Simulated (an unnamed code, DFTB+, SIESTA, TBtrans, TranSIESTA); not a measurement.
# hexatrienedithiolate between two Ag chains (relaxed at zero bias, lead layers held): electron transport, part 2 of 5

Aim: how much does the transmission of hexatrienedithiolate between two Ag chains (relaxed at zero bias, lead layers held) hang on the level of theory? The current runs along the third cell vector; the first and last atoms are layers of the leads.

SIESTA 5.4.2, the unnamed code, TranSIESTA 5.4.2, TBtrans 5.4.2 and DFTB+ 25.1; PBE, numerical atomic orbitals (DZP), PseudoDojo norm-conserving files converted to PSML; other levels are named step by step (the session's first sound run).

So far. Step 2 (Relaxing the channel): The path lists 17 of the run's 18 geometries; the energy of the last one is missing from the table. From the first geometry to the last the energy changes by -0.785 eV.

**4. Bulk run of the lead**

This step: PBE, numerical atomic orbitals (DZP), PseudoDojo norm-conserving files converted to PSML; periodic bulk run (SIESTA 5.4.2).

System of this step: principal layer of the lead. The cell holds 3 atoms: 3 Ag. Cell: a = 11.812 Å, b = 9.000 Å, c = 7.980 Å, α = 90.0°, β = 90.0°, γ = 90.0°. Vacuum lies along a and b. The structure's axis is c.

The half-infinite leads enter through self-energies, which come from the Hamiltonian of one bulk principal layer. This run also gives the lead's Fermi level, to which the junction is matched.

ELEC.fdf

```
SystemLabel ELEC
NumberOfAtoms 3
NumberOfSpecies 4
%block ChemicalSpeciesLabel
  1 47 Ag
  2 16 S
  3 6 C
  4 1 H
%endblock ChemicalSpeciesLabel
LatticeConstant 1.0 Ang
%block LatticeVectors
  11.811589 0.000000 0.000000
  0.000000 9.000000 0.000000
  0.000000 0.000000 7.980000
%endblock LatticeVectors
AtomicCoordinatesFormat Ang
%block AtomicCoordinatesAndAtomicSpecies
  5.905794 4.500000 1.330000 1
  5.905794 4.500000 3.990000 1
  5.905794 4.500000 6.650000 1
%endblock AtomicCoordinatesAndAtomicSpecies
XC.Functional GGA
XC.Authors PBE
PAO.BasisSize DZP
PAO.EnergyShift 0.01 Ry
PAO.SplitNorm 0.15
Mesh.Cutoff 300 Ry
ElectronicTemperature 300 K
Spin non-polarized
MaxSCFIterations 200
SCF.MustConverge true
SCF.DM.Tolerance 0.0001
SCF.H.Tolerance 0.001 eV
SCF.Mixer.Method Pulay
SCF.Mixer.Weight 0.1
SCF.Mixer.History 10
WriteMullikenPop 1
%block kgrid.MonkhorstPack
  1 0 0 0.0
  0 1 0 0.0
  0 0 38 0.0
%endblock kgrid.MonkhorstPack
Diag.ParallelOverK true
TS.HS.Save true
TS.DE.Save true
```

Launch:

```console
$ OMP_NUM_THREADS=1 mpirun -n 2 siesta ELEC.fdf > dzp.lead.out
```

Output:

```text
[set-up: chosen lines alone; mixer, timer, moment and ruler lines and repeats of a warning are left out throughout]
                           *  WELCOME TO SIESTA  *
reinit: Reading from file ELEC.fdf
reinit: System Label: ELEC
Semicore shell(s) with  8 electrons included in the valence for Ag
%block PAO.Basis                 # Define Basis set
# WARNING: This information might be incomplete!
Ag                    5                    # Species label, number of l-shells
 n=4   0   1                         # n, l, Nzeta
   2.481
   1.000
 n=5   0   2                         # n, l, Nzeta
   6.899      5.057
   1.000      1.000
 n=4   1   1                         # n, l, Nzeta
   2.799
   1.000
 n=5   1   1                         # n, l, Nzeta
   6.899
   1.000
 n=4   2   2                         # n, l, Nzeta
   4.369      2.859
   1.000      1.000
S                     2                    # Species label, number of l-shells
 n=3   0   2                         # n, l, Nzeta
   4.449      3.085
   1.000      1.000
 n=3   1   2 P   1                   # n, l, Nzeta, Polarization, NzetaPol
   5.501      3.851
   1.000      1.000
C                     2                    # Species label, number of l-shells
 n=2   0   2                         # n, l, Nzeta
   4.484      3.048
   1.000      1.000
 n=2   1   2 P   1                   # n, l, Nzeta, Polarization, NzetaPol
   5.436      3.692
   1.000      1.000
H                     1                    # Species label, number of l-shells
 n=1   0   2 P   1                   # n, l, Nzeta, Polarization, NzetaPol
   5.233      3.529
   1.000      1.000
%endblock PAO.Basis
siesta: System type = chain
initatomlists: Number of atoms, orbitals, and projectors:      3    57    54
redata: Spin configuration                          = none
redata: Mesh Cutoff                                 =   300.0000 Ry
redata: Max. number of SCF Iter                     =      200
Total number of electrons:    57.000000
siesta: k-grid: Number of k-points = 20
Attempting to read DM from file... Failed...
InitMesh: MESH = 128 x 96 x 90 = 1105920
InitMesh: Mesh cutoff (required, used) =   300.000   314.456 Ry
[...]
iscf     Eharris(eV)        E_KS(eV)     FreeEng(eV)     dDmax    Ef(eV) dHmax(eV)
   scf:    1   -12604.166685   -12630.587281   -12630.607894  1.592500 -2.130433 16.224554
   scf:    2   -12648.560145   -12640.744621   -12640.755379  0.779209 -3.228451  8.867750
   scf:    3   -12646.079160   -12643.831793   -12643.834400  0.339153 -3.756357  3.544542
   scf:    4   -12644.609771   -12644.355820   -12644.358331  0.166269 -4.089387  0.262915
   scf:    5   -12644.359085   -12644.357596   -12644.360112  0.007351 -4.129534  0.126898
   scf:    6   -12644.358457   -12644.358109   -12644.360629  0.005751 -4.163011  0.020806
   scf:    7   -12644.358136   -12644.358127   -12644.360646  0.001093 -4.166878  0.000981
mix: Pulay -- inversion failed, > SVD [rank/size] 4 / 6
   scf:    8   -12644.358127   -12644.358127   -12644.360646  0.000026 -4.166922  0.000472
SCF Convergence by DM+H criterion
max |DM_out - DM_in|         :     0.0000255150
max |H_out - H_in|      (eV) :     0.0004716711
SCF cycle converged after 8 iterations
[...]
siesta: E_KS(eV) =           -12644.3581
[...]
Max    0.000001    constrained
[...]
siesta: Final energy (eV):
siesta:  Band Struct. =   -1812.662901
siesta:       Kinetic =    4360.587289
siesta:       Hartree =   10313.334998
siesta:         Edftu =       0.000000
siesta:       Eso     =       0.000000
siesta:    Ext. field =       0.000000
siesta:         Exch. =   -1791.402263
siesta:         Corr. =    -100.484259
siesta:     Bulk bias =       0.000000
siesta:   Exch.-corr. =   -1891.886522
siesta:  Ion-electron =  -25216.510917
siesta:       Ion-ion =    -209.882974
siesta:       Ekinion =       0.000000
siesta: D3 dispersion =       0.000000
siesta:         Total =  -12644.358127
siesta:         Fermi =      -4.166922
[...]
WARNING: BASIS_ENTHALPY and BASIS_HARRIS_ENTHALPY files are deprecated. They will be removed in future releases.
[...]
Mulliken Atomic Populations:
Atom #   charge [q] valence [e]  Species
     1     0.000000   19.000000  Ag
     2     0.000000   19.000000  Ag
     3    -0.000000   19.000000  Ag
--------------------
 Total     0.000000
[...]
Job completed
Job completed
```

This step gave:

| Item | Value |
| --- | --- |
| free energy | -12644.3606 eV |
| Fermi energy | -4.167 eV |
| orbitals | 57 |
| largest coupling past the next principal layer | 0 eV |

SIESTA lists orbital radii in bohr. The longest on the lead's atoms, 6.90 bohr, is 3.65 Å, so two such orbitals overlap up to 7.30 Å; the nearest atoms of layers two apart are 10.64 Å apart. The projectors of the pseudopotentials let the Hamiltonian reach a little farther than the overlap.

A principal layer may touch only the next one. The stored Hamiltonian has no element past the next layer.

(Part 2 of 5 ends here.)

[Logs are printed without paths, hosts, clocks, repeated set-up lines and the standing remarks that a program may print on its own settings, such as how far it seeks lower states.]

[Hosts, paths, dates, database ids (printed as entryN), source tags and the programs' standing remarks are cut or masked in the printed files.]

[The hand estimate by Mott's formula is printed only where it lies within 25 % of the full integral.]
